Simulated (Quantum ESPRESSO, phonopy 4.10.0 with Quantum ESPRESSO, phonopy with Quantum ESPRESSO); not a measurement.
## MoS2, 2 layers: zone-centre modes from displaced atoms

Is this structure of MoS2, 2 layers stable at the zone centre?

Program: Quantum ESPRESSO 7.5. Level of theory: DFT PBEsol+D3, plane waves, GBRV ultrasoft pseudopotentials (first level). Results are calculated unless marked as measured.

**1. The structure**

The cell holds 6 atoms: 2 Mo and 4 S. Its edges and angles: a = 3.160 Å, b = 3.160 Å, c = 24.290 Å, α = 90.0°, β = 90.0°, γ = 120.0°. Vacuum lies along c.

**2. The level's own cell, Quantum ESPRESSO PBEsol+D3**

A level has its own equilibrium cell, which is sought here; levels that aren't relaxed below take the first one's cell. Plane waves with GBRV ultrasoft potentials: the basis doesn't move with the atoms and converges with the cutoff.

Contents of relax.py:

```python
import os
import numpy as np
from ase.io import read, write
from ase.calculators.espresso import Espresso, EspressoProfile
from ase.constraints import FixSymmetry
from ase.optimize import BFGS
from ase.filters import FrechetCellFilter

def calculator(label):
    return Espresso(profile=EspressoProfile(command='mpirun -n 8 pw.x -nk 8', pseudo_dir=os.path.abspath('pseudo')), directory=label,
                    pseudopotentials={'Mo': 'Mo.upf', 'S': 'S.upf'}, kpts=(9, 9, 1),
                    input_data=dict(ecutwfc=54.0, ecutrho=324.0, occupations='smearing', smearing='gaussian', degauss=0.002, conv_thr=1e-10,
                                    mixing_beta=0.7, electron_maxstep=200, tprnfor=True, tstress=True, vdw_corr='dft-d3', dftd3_version=3))

atoms = read('POSCAR')
atoms.set_constraint(FixSymmetry(atoms, symprec=1e-3))
atoms.calc = calculator('relax')
opt = BFGS(FrechetCellFilter(atoms, mask=[1, 1, 0, 0, 0, 1]), trajectory='relax.traj')
if not opt.run(fmax=0.002, steps=80):
    raise RuntimeError('relaxation not converged')
print('cell', atoms.cell.cellpar().round(4), 'volume per atom', round(atoms.get_volume() / len(atoms), 4))
```

Contents of POSCAR:

```
Mo S 
 1.0000000000000000
     1.5800000000000001   -2.7366402759588260    0.0000000000000000
     1.5800000000000001    2.7366402759588260    0.0000000000000000
     0.0000000000000000    0.0000000000000000   24.2899999999999991
 Mo  S  
   2   4
Direct
  0.3333333333333332  0.6666666666666665  0.3734046932894195
  0.6666666666666666  0.3333333333333333  0.6265953067105805
  0.6666666666666666  0.3333333333333333  0.4380403458213257
  0.6666666666666666  0.3333333333333333  0.3087690407575134
  0.3333333333333332  0.6666666666666665  0.6912309592424866
  0.3333333333333332  0.6666666666666665  0.5619596541786743
```

The run is started by

```sh
> python relax.py
```

Output:

```text
[banners, grids, parts of the stress and lines that vanish by symmetry left out]
[clock times left out]
Step          Energy          fmax
BFGS:    0    -5105.092881        0.460043
BFGS:    1    -5105.105733        0.383503
BFGS:    2    -5105.122209        0.141596
BFGS:    3    -5105.123333        0.130843
[...]
BFGS:   11    -5105.131489        0.004740
BFGS:   12    -5105.131490        0.000524
cell [  3.1278   3.1278  24.29    90.      90.     120.    ] volume per atom 34.3004
```

The job ended after 5.8 min (8 MPI ranks of AMD EPYC 7B13 (Zen 3), shared host).

Relaxation path:

```csv
step,energy less that of the first step (eV),largest force (eV/Å),volume (Å³)
1,0.0000,0.4050,210.05
2,-0.0129,0.2787,209.59
3,-0.0293,0.1202,208.07
4,-0.0305,0.1118,207.89
5,-0.0365,0.0157,205.62
6,-0.0365,0.0152,205.65
7,-0.0367,0.0300,205.80
8,-0.0370,0.0471,205.94
9,-0.0375,0.0651,206.10
10,-0.0381,0.0622,206.14
11,-0.0385,0.0340,205.99
12,-0.0386,0.0047,205.83
13,-0.0386,0.0005,205.80
```

```csv
cell as run,before,after,change
a (Å),3.160,3.128,-1.0 %
b (Å),3.160,3.128,-1.0 %
```

The atoms that moved most (Å, along periodic axes as changes of fractional coordinates times the final cell, across vacuum about the mean position):

```csv
atom,dx,dy,dz,length
S4,0.000,0.000,0.065,0.065
S5,0.000,0.000,-0.065,0.065
Mo2,0.000,0.000,-0.054,0.054
Mo1,0.000,0.000,0.054,0.054
S3,0.000,0.000,0.044,0.044
S6,0.000,0.000,-0.044,0.044
```

The relaxed structure:

```
Mo S
1.0
     1.56393   -2.70880    0.00000
     1.56393    2.70880    0.00000
     0.00000    0.00000   24.29000
Mo S
2 4
Cartesian
  1.5639 0.9029 9.1244
  1.5639 -0.9029 15.1656
  1.5639 -0.9029 10.6841
  1.5639 -0.9029 7.5648
  1.5639 0.9029 16.7252
  1.5639 0.9029 13.6059
```

Worked out from the results:

| Item | Value |
| --- | --- |
| area per atom | 1.412 Å² |

The cutoff is raised for this step, since the stress converges more slowly than the forces and a low one would shrink the cell.

**3. Forces on displaced atoms, Quantum ESPRESSO PBEsol+D3 (own cell)**

At the zone centre all cells move alike, so single atoms of the unit cell are moved, by 0.02 Å along the few directions that symmetry leaves unlike. In this tall cell the chosen directions point almost along c, so the in-plane shifts are only some thousandths of an Å and the in-plane and shear modes carry more noise.

Contents of forces.py:

```python
import os
import numpy as np
from ase.io import read, write
from ase.calculators.espresso import Espresso, EspressoProfile
from glob import glob

def calculator(label):
    return Espresso(profile=EspressoProfile(command='mpirun -n 8 pw.x -nk 8', pseudo_dir=os.path.abspath('pseudo')), directory=label,
                    pseudopotentials={'Mo': 'Mo.upf', 'S': 'S.upf'}, kpts=(9, 9, 1),
                    input_data=dict(ecutwfc=40.0, ecutrho=240.0, occupations='smearing', smearing='gaussian', degauss=0.002, conv_thr=1e-10,
                                    mixing_beta=0.7, electron_maxstep=200, tprnfor=True, tstress=False, vdw_corr='dft-d3', dftd3_version=3))

forces = []
for name in sorted(glob('POSCAR-*')):
    atoms = read(name, format='vasp')
    atoms.calc = calculator(name.replace('POSCAR', 'disp'))
    forces.append(atoms.get_forces())
    print(name, 'energy', round(atoms.get_potential_energy(), 6), 'eV  largest force', round(float(abs(forces[-1]).max()), 5), 'eV/A', flush=True)
np.save('forces.npy', np.array(forces))
```

Contents of POSCAR:

```
Mo S 
 1.0000000000000000
     1.5639250117701060   -2.7087975796135786    0.0000000000000000
     1.5639250117701065    2.7087975796135786    0.0000000000000000
     0.0000000000000000    0.0000000000000000   24.2899999999999991
 Mo  S  
   2   4
Direct
  0.3333333333333333  0.6666666666666666  0.3756450000000000
  0.6666666666666667  0.3333333333333334  0.6243550000000000
  0.6666666666666667  0.3333333333333334  0.4398579000000000
  0.6666666666666667  0.3333333333333334  0.3114352000000000
  0.3333333333333333  0.6666666666666666  0.6885647999999999
  0.3333333333333333  0.6666666666666666  0.5601421000000000
```

Contents of displace.py:

```python
import phonopy
from phonopy.interface.calculator import read_crystal_structure, write_supercells_with_displacements

cell, info = read_crystal_structure('POSCAR', interface_mode='vasp')
ph = phonopy.Phonopy(cell, supercell_matrix=[1, 1, 1], primitive_matrix='P')
ph.generate_displacements(distance=0.02)
write_supercells_with_displacements('vasp', ph.supercell, ph.supercells_with_displacements)
ph.save('phonopy_disp.yaml')
print(len(ph.supercells_with_displacements), 'displaced supercells of', len(ph.supercell), 'atoms')
```

The run is started by

```sh
> python displace.py
> python forces.py
```

Output:

```text
POSCAR-001 energy -5105.09718 eV  largest force 0.63004 eV/A
POSCAR-002 energy -5105.097127 eV  largest force 0.63259 eV/A
POSCAR-003 energy -5105.099966 eV  largest force 0.34777 eV/A
POSCAR-004 energy -5105.099913 eV  largest force 0.36139 eV/A
POSCAR-005 energy -5105.09992 eV  largest force 0.36052 eV/A
POSCAR-006 energy -5105.09998 eV  largest force 0.34605 eV/A
```

Wall time 3.4 min (8 MPI ranks).

The largest force components lie between 0.35 and 0.63 eV/Å. The forces are taken at 40 Ry, well under the cutoff of the relaxation, so they carry a larger basis error.

**4. Force constants by phonopy, Quantum ESPRESSO PBEsol+D3 (own cell)**

Forces over shifts give the constants, symmetry fills in the rest, and the drift of the forces is removed so that the acoustic modes vanish at Γ.

Contents of phonons.py:

```python
import numpy as np
import phonopy

ph = phonopy.load('phonopy_disp.yaml', produce_fc=False, is_nac=False)
f = np.load('forces.npy')
ph.forces = f - f.mean(axis=1, keepdims=True)
ph.produce_force_constants()
ph.symmetrize_force_constants()
ph.run_qpoints([[0, 0, 0]])
print('THz', np.round(ph.qpoints.frequencies[0], 3))
ph.set_irreps([0, 0, 0], degeneracy_tolerance=0.05)
ph.show_irreps()
```

The run is started by

```sh
> python phonons.py
```

Output:

```text
THz [-0.    -0.     0.     0.808  0.808  1.181  8.622  8.622  8.664  8.664
 11.673 11.673 11.675 11.675 12.201 12.291 14.209 14.245]

-------------------------------
  Irreducible representations
-------------------------------
q-point: [0. 0. 0.]
Point group: -3m
Point group at q-point: -3m

Original rotation matrices:

     1         2         3         4         5         6
 --------  --------  --------  --------  --------  --------
  1  0  0  -1  0  0   0 -1  0   0  1  0  -1  1  0   1 -1  0
  0  1  0   0 -1  0   1 -1  0  -1  1  0  -1  0  0   1  0  0
  0  0  1   0  0 -1   0  0  1   0  0 -1   0  0  1   0  0 -1

     7         8         9        10        11        12
 --------  --------  --------  --------  --------  --------
  0  1  0   0 -1  0   1 -1  0  -1  1  0  -1  0  0   1  0  0
  1  0  0  -1  0  0   0 -1  0   0  1  0  -1  1  0   1 -1  0
  0  0 -1   0  0  1   0  0 -1   0  0  1   0  0 -1   0  0  1

Transformation matrix:

 1.000  0.000  0.000
 0.000  1.000  0.000
 0.000  0.000  1.000

Rotation matrices after transformation matrix:

     E         i        C3        S6        C3        S6
 --------  --------  --------  --------  --------  --------
  1  0  0  -1  0  0   0 -1  0   0  1  0  -1  1  0   1 -1  0
  0  1  0   0 -1  0   1 -1  0  -1  1  0  -1  0  0   1  0  0
  0  0  1   0  0 -1   0  0  1   0  0 -1   0  0  1   0  0 -1

    C2'       sgd       C2'       sgd       C2'       sgd
 --------  --------  --------  --------  --------  --------
  0  1  0   0 -1  0   1 -1  0  -1  1  0  -1  0  0   1  0  0
  1  0  0  -1  0  0   0 -1  0   0  1  0  -1  1  0   1 -1  0
  0  0 -1   0  0  1   0  0 -1   0  0  1   0  0 -1   0  0  1

Character table:

  1 (  -0.000): Not found. Try adjusting tolerance value in IRREPS.
    ( 3,   0.0) ( 3, 180.0) ( 0,   0.0) ( 0,   0.0) ( 0,   0.0) ( 0,   0.0)
    ( 1, 180.0) ( 1,   0.0) ( 1, 180.0) ( 1,   0.0) ( 1, 180.0) ( 1,   0.0)

  4 (   0.808): Eg
    ( 2,   0.0) ( 2,   0.0) ( 1, 180.0) ( 1, 180.0) ( 1, 180.0) ( 1, 180.0)
    ( 0,   0.0) ( 0,   0.0) ( 0,   0.0) ( 0,   0.0) ( 0,   0.0) ( 0,   0.0)

  6 (   1.181): A1g
    ( 1,   0.0) ( 1,   0.0) ( 1,   0.0) ( 1,   0.0) ( 1,   0.0) ( 1,   0.0)
    ( 1,   0.0) ( 1,   0.0) ( 1,   0.0) ( 1,   0.0) ( 1,   0.0) ( 1,   0.0)

  7 (   8.622): Not found. Try adjusting tolerance value in IRREPS.
    ( 4,   0.0) ( 0,   0.0) ( 2, 180.0) ( 0,   0.0) ( 2, 180.0) ( 0,   0.0)
    ( 0,   0.0) ( 0,   0.0) ( 0,   0.0) ( 0,   0.0) ( 0,   0.0) ( 0,   0.0)

 11 (  11.673): Not found. Try adjusting tolerance value in IRREPS.
    ( 4,   0.0) ( 0,   0.0) ( 2, 180.0) ( 0,   0.0) ( 2, 180.0) ( 0,   0.0)
    ( 0,   0.0) ( 0,   0.0) ( 0,   0.0) ( 0,   0.0) ( 0,   0.0) ( 0,   0.0)

 15 (  12.201): A2u
    ( 1,   0.0) ( 1, 180.0) ( 1,   0.0) ( 1, 180.0) ( 1,   0.0) ( 1, 180.0)
    ( 1, 180.0) ( 1,   0.0) ( 1, 180.0) ( 1,   0.0) ( 1, 180.0) ( 1,   0.0)

 16 (  12.291): A1g
    ( 1,   0.0) ( 1,   0.0) ( 1,   0.0) ( 1,   0.0) ( 1,   0.0) ( 1,   0.0)
    ( 1,   0.0) ( 1,   0.0) ( 1,   0.0) ( 1,   0.0) ( 1,   0.0) ( 1,   0.0)

 17 (  14.209): Not found. Try adjusting tolerance value in IRREPS.
    ( 2,   0.0) ( 0,   0.0) ( 2,   0.0) ( 0,   0.0) ( 2,   0.0) ( 0,   0.0)
    ( 0,   0.0) ( 2,   0.0) ( 0,   0.0) ( 2,   0.0) ( 0,   0.0) ( 2,   0.0)
```

Numbers from this step:

```yaml
highest_optical_zone_centre_mode_no_lo_to_term: 475.2 cm⁻¹
lowest_optical_zone_centre_mode: 26.95 cm⁻¹
```

No LO-TO term; unit eigenvectors of the mass-weighted matrix. Modes at Γ, with each element's share of the kinetic energy:

```csv
mode,frequency (cm⁻¹),Mo %,S %
1,0.0,60,40
2,0.0,60,40
3,0.0,60,40
4,26.9,60,40
5,26.9,60,40
6,39.4,60,40
7,287.6,0,100
8,287.6,0,100
9,289.0,0,100
10,289.0,0,100
11,389.4,40,60
12,389.4,40,60
13,389.4,40,60
14,389.4,40,60
15,407.0,0,100
16,410.0,0,100
17,474.0,40,60
18,475.2,40,60
```

Displacements in mode 5 (26.9 cm⁻¹), the largest set to 1:
```
Mo1  0.30  0.99  0.00
Mo2 -0.30 -0.99  0.00
S3   0.29  0.97  0.00
S4   0.30  1.00  0.00
S5  -0.30 -1.00  0.00
S6  -0.29 -0.97  0.00
```

Displacements in mode 14 (389.4 cm⁻¹), the largest set to 1:
```
Mo1 -0.66 -0.05  0.00
Mo2  0.66  0.05  0.00
S3   0.98  0.08  0.00
S4   1.00  0.08  0.00
S5  -1.00 -0.08  0.00
S6  -0.98 -0.08  0.00
```

The lowest optical mode at Γ lies at 27 cm⁻¹. The 3 lowest optical modes, in which whole layers slide or breathe, lie at 27 and 39 cm⁻¹.

**5. Relaxing the cell, Quantum ESPRESSO LDA**

A level has its own equilibrium cell, which is sought here; levels that aren't relaxed below take the first one's cell. Plane waves with JTH PAW potentials: the basis doesn't move with the atoms and converges with the cutoff.

The potential files change with the level, under the same file names as before.

This step: DFT LDA, scalar-relativistic, plane waves, JTH PAW pseudopotentials (Quantum ESPRESSO 7.5).

Edit relax.py of step 2 so:

```diff
@@ -11,4 +11,4 @@
                     pseudopotentials={'Mo': 'Mo.upf', 'S': 'S.upf'}, kpts=(9, 9, 1),
-                    input_data=dict(ecutwfc=54.0, ecutrho=324.0, occupations='smearing', smearing='gaussian', degauss=0.002, conv_thr=1e-10,
-                                    mixing_beta=0.7, electron_maxstep=200, tprnfor=True, tstress=True, vdw_corr='dft-d3', dftd3_version=3))
+                    input_data=dict(ecutwfc=54.0, ecutrho=270.0, occupations='smearing', smearing='gaussian', degauss=0.002, conv_thr=1e-10,
+                                    mixing_beta=0.7, electron_maxstep=200, tprnfor=True, tstress=True))
```

POSCAR is that of step 3.

The run is started by

```sh
> python relax.py
```

Output:

```text
[banners, grids, parts of the stress and lines that vanish by symmetry left out]
[clock times left out]
Step          Energy          fmax
BFGS:    0   -13152.226580        0.192303
BFGS:    1   -13152.228389        0.122859
BFGS:    2   -13152.230038        0.029855
BFGS:    3   -13152.230078        0.026425
[...]
BFGS:    7   -13152.230197        0.003297
BFGS:    8   -13152.230198        0.001510
cell [  3.1213   3.1213  24.29    90.      90.     120.    ] volume per atom 34.1558
```

The job ended after 2.9 min (8 MPI ranks).

Step by step:

```csv
step,energy less that of the first step (eV),largest force (eV/Å),volume (Å³)
1,0.0000,0.1923,205.80
2,-0.0018,0.1229,205.68
3,-0.0035,0.0243,205.37
4,-0.0035,0.0128,205.33
5,-0.0036,0.0230,205.20
6,-0.0036,0.0240,205.11
7,-0.0036,0.0153,204.96
8,-0.0036,0.0033,204.93
9,-0.0036,0.0015,204.93
```

```csv
cell as run,before,after,change
a (Å),3.128,3.121,-0.2 %
b (Å),3.128,3.121,-0.2 %
```

The relaxed structure:

```cif
data_structure
_symmetry_space_group_name_H-M 'P 1'
_symmetry_Int_Tables_number 1
_cell_length_a 3.1213
_cell_length_b 3.1213
_cell_length_c 24.2900
_cell_angle_alpha 90.000
_cell_angle_beta 90.000
_cell_angle_gamma 120.000
_cell_volume 204.93
loop_
_atom_site_label
_atom_site_type_symbol
_atom_site_fract_x
_atom_site_fract_y
_atom_site_fract_z
_atom_site_occupancy
Mo1 Mo 0.33333 0.66667 0.37563 1
Mo2 Mo 0.66667 0.33333 0.62437 1
S3 S 0.66667 0.33333 0.43964 1
S4 S 0.66667 0.33333 0.31173 1
S5 S 0.33333 0.66667 0.68827 1
S6 S 0.33333 0.66667 0.56036 1
```

Numbers from this step:

* area per atom: 1.406 Å²

The cutoff is raised for this step, since the stress converges more slowly than the forces and a low one would shrink the cell.

**6. Displaced cells, Quantum ESPRESSO LDA (own cell)**

In this tall cell the chosen directions point almost along c, so the in-plane shifts are only some thousandths of an Å and the in-plane and shear modes carry more noise.

Edit forces.py of step 3 so:

```diff
@@ -9,4 +9,4 @@
                     pseudopotentials={'Mo': 'Mo.upf', 'S': 'S.upf'}, kpts=(9, 9, 1),
-                    input_data=dict(ecutwfc=40.0, ecutrho=240.0, occupations='smearing', smearing='gaussian', degauss=0.002, conv_thr=1e-10,
-                                    mixing_beta=0.7, electron_maxstep=200, tprnfor=True, tstress=False, vdw_corr='dft-d3', dftd3_version=3))
+                    input_data=dict(ecutwfc=40.0, ecutrho=200.0, occupations='smearing', smearing='gaussian', degauss=0.002, conv_thr=1e-10,
+                                    mixing_beta=0.7, electron_maxstep=200, tprnfor=True, tstress=False))
```

Contents of POSCAR:

```
Mo S 
 1.0000000000000000
     1.5606263663885989   -2.7030841582166549    0.0000000000000000
     1.5606263663885989    2.7030841582166549    0.0000000000000000
     0.0000000000000000    0.0000000000000000   24.2899999999999991
 Mo  S  
   2   4
Direct
  0.3333333333333334  0.6666666666666666  0.3756263000000000
  0.6666666666666666  0.3333333333333334  0.6243736999999999
  0.6666666666666666  0.3333333333333334  0.4396434000000000
  0.6666666666666666  0.3333333333333334  0.3117310000000000
  0.3333333333333334  0.6666666666666666  0.6882690000000000
  0.3333333333333334  0.6666666666666666  0.5603566000000000
```

displace.py is that of step 3.

The run is started by

```sh
> python displace.py
> python forces.py
```

Output:

```text
POSCAR-001 energy -13152.201906 eV  largest force 0.63571 eV/A
POSCAR-002 energy -13152.201881 eV  largest force 0.63725 eV/A
POSCAR-003 energy -13152.204864 eV  largest force 0.34338 eV/A
POSCAR-004 energy -13152.204539 eV  largest force 0.37085 eV/A
POSCAR-005 energy -13152.204572 eV  largest force 0.36974 eV/A
POSCAR-006 energy -13152.204806 eV  largest force 0.34694 eV/A
```

Wall time 2.7 min (8 MPI ranks).

The largest force components lie between 0.34 and 0.64 eV/Å. The forces are taken at 40 Ry, well under the cutoff of the relaxation, so they carry a larger basis error.

(Continued in part 2 of 2.)

[Host names and launcher messages were left out of these logs when they were recorded.]

[Logs are printed without paths, hosts, clocks, repeated set-up lines and the standing remarks that a program may print on its own settings, such as how far it seeks lower states.]

[Hosts, paths, dates, database ids (printed as entryN), source tags and the programs' standing remarks are cut or masked in the printed files.]
